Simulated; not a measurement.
## 3-layer puckered SnS (AB) in a perpendicular field

Wanted: the out-of-plane response of the 3-layer puckered SnS (AB). A positive field points along +c.

Main program and level: unnamed code; plane-wave DFT, PBE-D3(BJ), built-in PAW.

Report form: the programs' logs are mostly left out.

## Step 1: The structure

The cell holds 12 atoms: 6 Sn and 6 S. Its edges and angles: a = 4.300 Å, b = 4.080 Å, c = 58.813 Å, α = 90.0°, β = 90.0°, γ = 90.0°. Regions: layer 1: puckered SnS, 4 atoms (2 Sn and 2 S); layer 2: puckered SnS, 4 atoms (2 Sn and 2 S); layer 3: puckered SnS, 4 atoms (2 Sn and 2 S). Vacuum lies along c.

## Step 2: Relaxing the slab

The starting cell is a guess, so the in-plane lattice and the atoms are relaxed first, with the slab cut off from its images along the normal.

Contents of input.yaml:

```yaml
crystal:
  lattice:
    - [4.3, 0.0, 0.0]
    - [0.0, 4.08, 0.0]
    - [0.0, 0.0, 58.8128000009]
  atoms:
    - { symbol: Sn, position: [0.06, 0.0, 0.3817196257] }
    - { symbol: S, position: [0.44, 0.5, 0.3834199358] }
    - { symbol: S, position: [0.94, 0.0, 0.4248666957] }
    - { symbol: Sn, position: [0.56, 0.5, 0.4265670058] }
    - { symbol: Sn, position: [0.06, 0.5, 0.4775763099] }
    - { symbol: S, position: [0.44, 0.0, 0.4792766201] }
    - { symbol: S, position: [0.94, 0.5, 0.5207233799] }
    - { symbol: Sn, position: [0.56, 0.0, 0.5224236901] }
    - { symbol: Sn, position: [0.06, 0.0, 0.5734329942] }
    - { symbol: S, position: [0.44, 0.5, 0.5751333043] }
    - { symbol: S, position: [0.94, 0.0, 0.6165800642] }
    - { symbol: Sn, position: [0.56, 0.5, 0.6182803743] }
  periodic: [true, true, false]
kpoints:
  mp_grid: { grid: [8, 8, 1] }
hamiltonian:
  xc: pbe
  dispersion: d3bj
scf:
  occupations: { method: fermi_dirac, width: 0.05 }
  convergence: { dr2_threshold: 1.0e-09 }
relax:
  f_tol: 0.004
  max_steps: 90
  cell: {}
output:
  write_potential: true
  write_density: true
  volumetric_format: npy
```

Run with:

```bash
dft run input.yaml --threads 4 --pin off --max-ram 8192MiB --backend cpu --events-out ev --progress --plain --runs-dir out
```

Wall time 6.4 min (4 threads of AMD EPYC 7R43, shared host); peak memory 2.8 GiB; 25 min of CPU time.

Relaxation path:

| step | energy less that of the first step (eV) | largest force component (eV/Å) | volume (Å³) |
| --- | --- | --- | --- |
| 1 | 0.0000 | 0.6659 | 1031.81 |
| 2 | -0.4613 | 0.2613 | 1027.34 |
| 3 | -0.5070 | 0.0742 | 1011.62 |
| 4 | -0.5098 | 0.0856 | 996.39 |
| 5 | -0.5252 | 0.0431 | 990.43 |
| 6 | -0.5260 | 0.0114 | 985.93 |
| 7 | -0.5264 | 0.0039 | 989.41 |
| 8 | -0.5264 | 0.0026 | 989.74 |
| 9* | -0.5244 | 0.0028 | 989.74 |

Relaxation steps marked * repeat the geometry before them on a plane-wave basis chosen anew for their cell, so energy and pressure can jump there.

Forces are held to the 4 operations that the run works with; a distortion that breaks them can't arise in this run.

| cell as run | before | after | change |
| --- | --- | --- | --- |
| a (Å) | 4.300 | 4.168 | -3.1 % |
| b (Å) | 4.080 | 4.037 | -1.0 % |

The atoms that moved most (Å, along periodic axes as changes of fractional coordinates times the final cell, across vacuum about the mean position):

| atom | dx | dy | dz | length |
| --- | --- | --- | --- | --- |
| Sn12 | -0.139 | 0.000 | 0.137 | 0.196 |
| Sn1 | -0.139 | 0.000 | -0.137 | 0.196 |
| Sn9 | -0.111 | 0.000 | -0.127 | 0.169 |
| Sn4 | -0.111 | 0.000 | 0.127 | 0.169 |
| Sn5 | -0.095 | 0.000 | -0.136 | 0.166 |
| Sn8 | -0.095 | 0.000 | 0.136 | 0.166 |
| S10 | 0.114 | 0.000 | 0.093 | 0.147 |
| S3 | 0.114 | 0.000 | -0.093 | 0.147 |

Final coordinates:

```cif
data_structure
_symmetry_space_group_name_H-M 'P 1'
_symmetry_Int_Tables_number 1
_cell_length_a 4.1681
_cell_length_b 4.0375
_cell_length_c 58.8128
_cell_angle_alpha 90.000
_cell_angle_beta 90.000
_cell_angle_gamma 90.000
_cell_volume 989.74
loop_
_atom_site_label
_atom_site_type_symbol
_atom_site_fract_x
_atom_site_fract_y
_atom_site_fract_z
_atom_site_occupancy
Sn1 Sn 0.02658 0.00000 0.37938 1
S2 S 0.46673 0.50000 0.38476 1
S3 S 0.96739 0.00000 0.42329 1
Sn4 Sn 0.53330 0.50000 0.42873 1
Sn5 Sn 0.03717 0.50000 0.47527 1
S6 S 0.46883 0.00000 0.48059 1
S7 S 0.96883 0.50000 0.51941 1
Sn8 Sn 0.53717 0.00000 0.52473 1
Sn9 Sn 0.03330 0.00000 0.57127 1
S10 S 0.46739 0.50000 0.57671 1
S11 S 0.96673 0.00000 0.61524 1
Sn12 Sn 0.52658 0.50000 0.62062 1
```

The lattice constant a goes from 4.300 to 4.168 Å.

## Step 3: Single point, field 0, start network

A sawtooth potential applies the field, turning back in the middle of the vacuum. With the dipole correction the typed value is the field outside the slab. The induced dipole is small, so the SCF threshold is tight.

The cell differs from the one that the last finished run ended in (c 58.813 → 32.188 Å).

Contents of input.yaml:

```yaml
crystal:
  lattice:
    - [4.1681087846, 0.0, 0.0]
    - [0.0, 4.0374771278, 0.0]
    - [0.0, 0.0, 32.1875578028]
  atoms:
    - { symbol: Sn, position: [0.0265838072, 0.0, 0.2796111484] }
    - { symbol: S, position: [0.4667252274, 0.5, 0.2894278245] }
    - { symbol: S, position: [0.9673877163, 0.0, 0.3598425538] }
    - { symbol: Sn, position: [0.5333044779, 0.5, 0.3697845106] }
    - { symbol: Sn, position: [0.0371692978, 0.5, 0.4548075896] }
    - { symbol: S, position: [0.4688294734, 0.0, 0.4645386195] }
    - { symbol: S, position: [0.9688294734, 0.5, 0.5354613805] }
    - { symbol: Sn, position: [0.5371692978, 0.0, 0.5451924104] }
    - { symbol: Sn, position: [0.0333044779, 0.0, 0.6302154894] }
    - { symbol: S, position: [0.4673877163, 0.5, 0.6401574462] }
    - { symbol: S, position: [0.9667252274, 0.0, 0.7105721755] }
    - { symbol: Sn, position: [0.5265838072, 0.5, 0.7203888516] }
kpoints:
  mp_grid: { grid: [10, 12, 1] }
  band_path:
    path:
      - [0, 0, 0]
      - [0.5, 0, 0]
      - [0.5, 0.5, 0]
      - [0, 0, 0]
      - [0, 0.5, 0]
      - [0.5, 0.5, 0]
    npoints: 16
hamiltonian:
  xc: pbe
  dispersion: d3bj
scf:
  occupations: { method: fermi_dirac, width: 0.02585 }
  convergence: { dr2_threshold: 1.0e-10 }
efield:
  axis: 3
  dipole_correction: true
  ramp_position: 0.97
  ramp_width: 0.06
  amplitude: 0
output:
  dos: { projected: true, e_range: [-6, 5] }
  write_potential: true
  write_density: true
  volumetric_format: npy
  elf: true
```

Wall time 85 s (4 threads); peak memory 2.7 GiB; 5.6 min of CPU time.

This step gave:

```
gap on the k-mesh                  : 1.002 eV
dipole along the normal            : -1.24e-6 e·Å
gap along the path                 : 0.9529 eV
smallest direct gap along the path : 1.033 eV
ionisation energy, upper face      : 4.387 eV
electron affinity, upper face      : 3.434 eV
gap, the smaller of path and mesh  : 0.9529 eV
```

Running mean over a fixed 2.5 Å (it still follows the layers) of the planar mean; the ramp of the sawtooth is left out. Electron's electrostatic potential energy less the Fermi level against z:

| z (Å) | electron's electrostatic potential energy less the Fermi level (eV) |
| --- | --- |
| 3.5 | 3.92 |
| 4.0 | 3.92 |
| 4.5 | 3.92 |
| 5.0 | 3.92 |
| 5.5 | 3.91 |
| 6.0 | 3.87 |
| 6.5 | 3.72 |
| 7.0 | 3.14 |
| 7.5 | 1.82 |
| 8.0 | -0.0142 |
| 8.5 | -2.10 |
| 9.0 | -3.05 |
| 9.5 | -3.05 |
| 10.0 | -3.22 |
| 10.5 | -3.55 |
| 11.0 | -3.14 |
| 11.5 | -3.13 |
| 12.0 | -3.11 |
| 12.5 | -2.24 |
| 13.0 | -1.27 |
| 13.5 | -1.24 |
| 14.0 | -2.16 |
| 14.5 | -3.09 |
| 15.0 | -3.15 |
| 15.5 | -3.09 |
| 16.0 | -3.52 |
| 16.5 | -3.27 |
| 17.0 | -3.07 |
| 17.5 | -3.18 |
| 18.0 | -2.61 |
| 18.5 | -1.48 |
| 19.0 | -1.15 |
| 19.5 | -1.79 |
| 20.0 | -2.91 |
| 20.5 | -3.18 |
| 21.0 | -3.04 |
| 21.5 | -3.45 |
| 22.0 | -3.42 |
| 22.5 | -3.01 |
| 23.0 | -3.11 |
| 23.5 | -2.63 |
| 24.0 | -0.814 |
| 24.5 | 1.19 |
| 25.0 | 2.71 |
| 25.5 | 3.59 |
| 26.0 | 3.84 |
| 26.5 | 3.90 |
| 27.0 | 3.92 |
| 27.5 | 3.92 |
| 28.0 | 3.92 |
| 28.5 | 3.92 |

The density of states has structure finer than the step of the table below, so its rows give means over 0.2 eV, whole bins alone (the curve runs from -6 to 2.38 eV). Peaks (eV: height): -3.96: 10.9, -2.91: 12.2, -2.50: 16.8, -2.20: 8.58, -1.37: 10.8, -1.01: 15.8, 1.44: 9.63.

The density of states by energy, zero at the Fermi level of the run, which the smearing sets inside the gap; means over each step:

| energy (eV) | density of states (states/eV a cell) |
| --- | --- |
| -5.8 | 1.09 |
| -5.6 | 1.11 |
| -5.4 | 2.52 |
| -5.2 | 4.21 |
| -5.0 | 5.27 |
| -4.8 | 4.79 |
| -4.6 | 4.48 |
| -4.4 | 7.00 |
| -4.2 | 6.67 |
| -4.0 | 9.35 |
| -3.8 | 8.88 |
| -3.6 | 8.34 |
| -3.4 | 8.84 |
| -3.2 | 8.84 |
| -3.0 | 9.70 |
| -2.8 | 9.18 |
| -2.6 | 12.7 |
| -2.4 | 13.2 |
| -2.2 | 6.68 |
| -2.0 | 5.49 |
| -1.8 | 5.10 |
| -1.6 | 6.85 |
| -1.4 | 8.76 |
| -1.2 | 8.60 |
| -1.0 | 11.7 |
| -0.8 | 3.43 |
| -0.6 | 0.660 |
| -0.4 | 9.0e-5 |
| -0.2 | 0 |
| 0.0 | 0 |
| 0.2 | 0 |
| 0.4 | 0.0104 |
| 0.6 | 0.611 |
| 0.8 | 1.46 |
| 1.0 | 5.64 |
| 1.2 | 4.77 |
| 1.4 | 7.44 |
| 1.6 | 8.21 |
| 1.8 | 6.23 |
| 2.0 | 7.31 |
| 2.2 | 7.89 |

Projected DOS per atom over height of the atomic layer and energy from the Fermi level. Layers: SnS SnS SnS SnS SnS SnS from below.

Ten even steps from '0' (0.00 states/eV) to '9' (1.05 states/eV), each cell a mean:
```
655556
544445
555555
334433
000000
000000
000000
000000
554455
766667
455554
444444
998899
787787
767767
766667
776677
555555
234432
344443
112211
000000
```
Columns: height of the atomic layer (Å) from 9.16 to 23.0 (not evenly spaced); rows upwards: energy from the Fermi level (eV) from -5.96 to 2.32.

Electronic bands along the path, in eV, zero at the Fermi level of the run, which the smearing sets inside the gap:

| point | band 57 | band 58 | band 59 | band 60 | band 61 | band 62 | band 63 | band 64 |
| --- | --- | --- | --- | --- | --- | --- | --- | --- |
| Γ | -2.39 | -1.01 | -0.86 | -0.85 | 0.49 | 1.49 | 2.58 | 2.65 |
| halfway | -1.22 | -1.21 | -0.97 | -0.76 | 0.97 | 1.09 | 1.53 | 1.91 |
| X | -0.97 | -0.97 | -0.72 | -0.72 | 0.99 | 0.99 | 1.32 | 1.32 |
| halfway | -1.97 | -1.97 | -1.56 | -1.56 | 1.44 | 1.44 | 2.19 | 2.19 |
| S | -2.29 | -2.29 | -2.19 | -2.19 | 2.33 | 2.33 | 2.49 | 2.49 |
| halfway | -1.72 | -1.04 | -1.02 | -0.89 | 1.02 | 1.47 | 1.59 | 1.95 |
| Γ | -2.39 | -1.01 | -0.86 | -0.85 | 0.49 | 1.49 | 2.58 | 2.65 |
| halfway | -1.41 | -1.29 | -1.13 | -1.06 | 1.04 | 1.41 | 1.81 | 1.81 |
| Y | -1.05 | -1.05 | -0.58 | -0.58 | 1.04 | 1.04 | 1.21 | 1.21 |
| halfway | -2.00 | -2.00 | -1.80 | -1.80 | 1.46 | 1.46 | 2.17 | 2.17 |
| S | -2.29 | -2.29 | -2.19 | -2.19 | 2.33 | 2.33 | 2.49 | 2.49 |

ELF in the ca plane at fractional y = 0.000, with atoms of Sn and S within 0.2 Å of it. It is the smooth field of the valence electrons, not physical close to the nuclei.

Values, 6 rows by 16 columns, each cell a mean:
```
0.00 0.00 0.00 0.00 0.04 0.45 0.79 0.37 0.22 0.58 0.48 0.75 0.13 0.11 0.12 0.06
0.00 0.00 0.00 0.00 0.01 0.10 0.42 0.43 0.24 0.32 0.73 0.51 0.11 0.66 0.65 0.23
0.00 0.00 0.00 0.00 0.00 0.00 0.02 0.06 0.06 0.05 0.18 0.09 0.31 0.75 0.66 0.42
0.00 0.00 0.00 0.00 0.00 0.01 0.07 0.14 0.12 0.05 0.13 0.07 0.29 0.68 0.60 0.44
0.00 0.00 0.00 0.00 0.01 0.18 0.54 0.37 0.24 0.31 0.73 0.53 0.11 0.62 0.67 0.21
0.00 0.00 0.00 0.00 0.05 0.50 0.77 0.24 0.11 0.56 0.58 0.80 0.13 0.14 0.16 0.04
```
Columns run along c (16.0 Å, from fractional 0.04 to 0.53 of the cell), rows up along a (4.2 Å). Atoms in or near the plane, at fractional coordinates: Sn at (0.28, 0.03), S at (0.36, 0.97), S at (0.46, 0.47).

Valence density in the ca plane at fractional y = 0.000, with atoms of Sn and S within 0.2 Å of it. It is the smooth field of the valence electrons, not physical close to the nuclei.

Ten steps, logarithmic in the rise over the least value, from '0' (0 e/Å³) to '9' (15 e/Å³), each cell a mean:
```
00000000000000000013578642344244210000000000
00000000000000000012345422234443100001110001
00000000000000000001122111123332100012221111
00000000000000000000011000011211000123433223
00000000000000000000000000000100000234444324
00000000000000000000000000000000001244234324
00000000000000000000011100000000000234344323
00000000000000000001122210011111000123443211
00000000000000000012355421123322100012221100
00000000000000000013588742234443100001110000
00000000000000000013699853344344210000000000
```
Columns run along c (16.0 Å, from fractional 0.04 to 0.53 of the cell), rows up along a (4.2 Å). Atoms in or near the plane, at fractional coordinates: Sn at (0.28, 0.03), S at (0.36, 0.97), S at (0.46, 0.47).

Electrostatic potential energy in the ca plane at fractional y = 0.000, with atoms of Sn and S within 0.2 Å of it. With pseudopotentials it is smooth inside the atoms' cores, unlike the true potential.

Ten even steps from '0' (-31 eV) to '9' (7 eV), each cell a mean:
```
99999999999999999986489747710103899999999999
99999999999999999998544468850016999999999998
99999999999999999999876789986678999999889987
99999999999999999999999999999999999985347874
99999999999999999999999999999999999950003774
99999999999999999999999999999999999830101774
99999999999999999999988999999999999850003785
99999999999999999998766789999999999984237898
99999999999999999997544468987789999998889999
99999999999999999986499747861127999999999999
99999999999999999985699946720003899999999999
```
Columns run along c (16.0 Å, from fractional 0.04 to 0.53 of the cell; values clipped at the 3rd and 97th percentile), rows up along a (4.2 Å). Atoms in or near the plane, at fractional coordinates: Sn at (0.28, 0.03), S at (0.36, 0.97), S at (0.46, 0.47).

The gap is 0.95 eV, with the valence edge 4.39 eV and the conduction edge 3.43 eV under the upper vacuum level.

## Step 4: Atoms held, field 0.05 V/Å

Changes to input.yaml since step 3:

```diff
@@ -40,5 +40,4 @@
   ramp_width: 0.06
-  amplitude: 0
+  amplitude: 0.05
 output:
-  dos: { projected: true, e_range: [-6, 5] }
   write_potential: true
@@ -46,2 +45 @@
   volumetric_format: npy
-  elf: true
```

Run time: 89 s. Hardware: 4 threads; peak memory 2.2 GiB.

The dipole is 0.0743 e·Å, and the gap 0.951 eV.

## Step 5: Atoms held, field -0.05 V/Å

Changes to input.yaml since step 4:

```diff
@@ -40,3 +40,3 @@
   ramp_width: 0.06
-  amplitude: 0.05
+  amplitude: -0.05
 output:
```

Elapsed: 89 s, on 4 threads; peak memory 2.2 GiB; 5.9 min of CPU time.

The dipole is -0.0743 e·Å, and the gap 0.951 eV.

## Step 6: Single point, field 0.1 V/Å

Changes to input.yaml since step 5:

```diff
@@ -40,3 +40,3 @@
   ramp_width: 0.06
-  amplitude: -0.05
+  amplitude: 0.1
 output:
```

Elapsed: 89 s, on 4 threads; peak memory 2.2 GiB; 5.9 min of CPU time.

The dipole is 0.149 e·Å, and the gap 0.946 eV.

## Step 7: Single point, field -0.1 V/Å

Changes to input.yaml since step 6:

```diff
@@ -40,3 +40,3 @@
   ramp_width: 0.06
-  amplitude: 0.1
+  amplitude: -0.1
 output:
```

Run time: 89 s. Hardware: 4 threads; peak memory 2.2 GiB; 5.8 min of CPU time.

The dipole is -0.149 e·Å, and the gap 0.946 eV.

## Step 8: Atoms held, field 0.2 V/Å

Changes to input.yaml since step 7:

```diff
@@ -40,3 +40,3 @@
   ramp_width: 0.06
-  amplitude: -0.1
+  amplitude: 0.2
 output:
```

Wall time 89 s (4 threads); peak memory 2.2 GiB; 5.9 min of CPU time.

The dipole is 0.297 e·Å, and the gap 0.926 eV.

## Step 9: Single point, field -0.2 V/Å

Changes to input.yaml since step 8:

```diff
@@ -40,3 +40,3 @@
   ramp_width: 0.06
-  amplitude: 0.2
+  amplitude: -0.2
 output:
```

The job ended after 89 s (4 threads; peak memory 2.2 GiB; 5.9 min of CPU time).

The dipole is -0.297 e·Å, and the gap 0.926 eV.

## Step 10: Single point, field 0.3 V/Å

Changes to input.yaml since step 9:

```diff
@@ -38,5 +38,5 @@
   dipole_correction: true
-  ramp_position: 0.97
-  ramp_width: 0.06
-  amplitude: -0.2
+  ramp_position: 0.9695
+  ramp_width: 0.061
+  amplitude: 0.3
 output:
```

The job ended after 90 s (4 threads; peak memory 2.2 GiB).

The dipole is 0.446 e·Å, and the gap 0.894 eV.

## Step 11: Atoms held, field -0.3 V/Å

Changes to input.yaml since step 10:

```diff
@@ -40,3 +40,3 @@
   ramp_width: 0.061
-  amplitude: 0.3
+  amplitude: -0.3
 output:
```

It took 90 s on 4 threads; peak memory 2.2 GiB.

The dipole is -0.446 e·Å, and the gap 0.894 eV.

## Step 12: Single point, field 0.4 V/Å

Changes to input.yaml since step 11:

```diff
@@ -38,5 +38,5 @@
   dipole_correction: true
-  ramp_position: 0.9695
-  ramp_width: 0.061
-  amplitude: -0.3
+  ramp_position: 0.9407
+  ramp_width: 0.1187
+  amplitude: 0.4
 output:
```

It took 91 s on 4 threads; peak memory 2.2 GiB.

The dipole is 0.594 e·Å, and the gap 0.852 eV.

## Step 13: Atoms held, field -0.4 V/Å

Changes to input.yaml since step 12:

```diff
@@ -40,3 +40,3 @@
   ramp_width: 0.1187
-  amplitude: 0.4
+  amplitude: -0.4
 output:
```

It took 91 s on 4 threads; peak memory 2.2 GiB; 6 min of CPU time.

The dipole is -0.594 e·Å, and the gap 0.852 eV.

## Step 14: Response, atoms held

This step: plane-wave DFT, PBE-D3(BJ), built-in PAW; response to a field along the normal, atoms held.

The dipoles give the slope, and the difference of two potentials shows where the field is screened.

Numbers from this step:

| Quantity | Value |
| --- | --- |
| equivalent conductor thickness p/(ε₀AE) | 15.97 Å |
| distance between the outer atoms | 14.19 Å |

Table of dipole of the cell by applied field:

| applied field (V/Å) | dipole of the cell (e·Å) |
| --- | --- |
| -0.400 | -0.594 |
| -0.300 | -0.446 |
| -0.200 | -0.297 |
| -0.100 | -0.149 |
| -0.050 | -0.0743 |
| 0.000 | -1.2e-6 |
| 0.050 | 0.0743 |
| 0.100 | 0.149 |
| 0.200 | 0.297 |
| 0.300 | 0.446 |
| 0.400 | 0.594 |

Local field over the applied field, running mean. From the potentials at -0.05 and 0.05 V/Å; running mean over 2.8 Å. Local field over applied field against z:

| z (Å) | local field over applied field |
| --- | --- |
| 5 | 0.990 |
| 6 | 0.936 |
| 7 | 0.719 |
| 8 | 0.386 |
| 9 | 0.130 |
| 10 | 0.0571 |
| 11 | 0.0523 |
| 12 | 0.0771 |
| 13 | 0.0840 |
| 14 | 0.0891 |
| 15 | 0.0562 |
| 16 | 0.0577 |
| 17 | 0.0517 |
| 18 | 0.0873 |
| 19 | 0.0828 |
| 20 | 0.0845 |
| 21 | 0.0503 |
| 22 | 0.0594 |
| 23 | 0.0988 |
| 24 | 0.330 |
| 25 | 0.658 |
| 26 | 0.911 |
| 27 | 0.986 |
| 28 | 0.998 |

The induced electron density oscillates, so the rows of the table below give means over windows of 1.79 Å about each position, cut where the curve ends. Its maxima inside the range that stand out by 2 % of the span (Å: e/Å³ per V/Å): 7.9: 0.00374, 10.0: 6.0e-4, 11.6: 0.00107, 13.9: 0.00128, 15.6: 3.9e-4, 17.3: 8.8e-4, 19.5: 0.00130, 21.3: 5.8e-4, 22.9: 1.0e-3. Its minima: 9.2: -1.0e-3, 10.9: -5.7e-4, 12.7: -0.00130, 14.9: -8.8e-4, 16.5: -3.9e-4, 18.3: -0.00128, 20.6: -0.00107, 22.2: -6.0e-4, 24.3: -0.00374.

Electrons, planar mean, per unit field. The induced electron density by z; means over each step:

| z (Å) | induced electron density (e/Å³ per V/Å) |
| --- | --- |
| 4.92 | 5.1e-5 |
| 6.71 | 0.00126 |
| 8.50 | 0.00158 |
| 10.29 | -8.4e-5 |
| 12.08 | -2.2e-4 |
| 13.87 | 4.6e-4 |
| 15.66 | -1.9e-4 |
| 17.45 | -8.8e-5 |
| 19.24 | 3.2e-4 |
| 21.03 | -1.6e-4 |
| 22.82 | -7.5e-5 |
| 24.61 | -0.00258 |
| 26.40 | -2.8e-4 |

The smaller of the gaps on the path and on the k-mesh, counted as 0 under 0.03 eV. The gap by applied field:

| applied field (V/Å) | gap (eV) |
| --- | --- |
| -0.400 | 0.852 |
| -0.300 | 0.894 |
| -0.200 | 0.926 |
| -0.100 | 0.946 |
| -0.050 | 0.951 |
| 0.000 | 0.953 |
| 0.050 | 0.951 |
| 0.100 | 0.946 |
| 0.200 | 0.926 |
| 0.300 | 0.894 |
| 0.400 | 0.852 |

By hand: between -0.05 and 0.05 V/Å the dipole changes by 0.1485 e·Å, a slope of 1.485 e·Å²/V. A perfect conductor of thickness t has p = ε₀AEt, so t = 180.95 × 1.485 / 16.829 = 15.97 Å (e/ε₀ = 180.95 V·Å, A in Å²).

The induced dipole is that of a conductor 15.97 Å thick.

## Step 15: Results

```
gap without field                          : 0.953 eV
ionisation energy, upper face              : 4.39 eV
electron affinity, upper face              : 3.43 eV
equivalent conductor thickness, atoms held : 16.0 Å
```

**Reading.** The induced dipole equals that of a perfect conductor 15.97 Å thick, while the outer atoms lie 14.19 Å apart; an out-of-plane ε follows only once a thickness t is chosen, by 1 − 1/ε = 15.97 Å / t. The gap goes from 0.95 eV to 0.85 eV at -0.4 V/Å. With the field reversed the gap is 0.85 eV at 0.4 V/Å. Semilocal functionals give gaps that are too small, and excitons are not included. Spin-orbit coupling is left out, which matters for the bands of elements this heavy.

[Logs are printed without paths, hosts, clocks, repeated set-up lines and the standing remarks that a program may print on its own settings, such as how far it seeks lower states.]

[Hosts, paths, dates, database ids (printed as entryN), source tags and the programs' standing remarks are cut or masked in the printed files.]

[Maps of the electrostatic potential energy from the program leave out the sawtooth potential of an applied field or a dipole correction, so their vacuum need not be flat; planar profiles and work functions include it.]

[The density of states shown here was stored with 400 of the rows of the run's finer table, so its peaks can read low, often by over a quarter, or be missed, and its means over a window can be off by a tenth or more.]
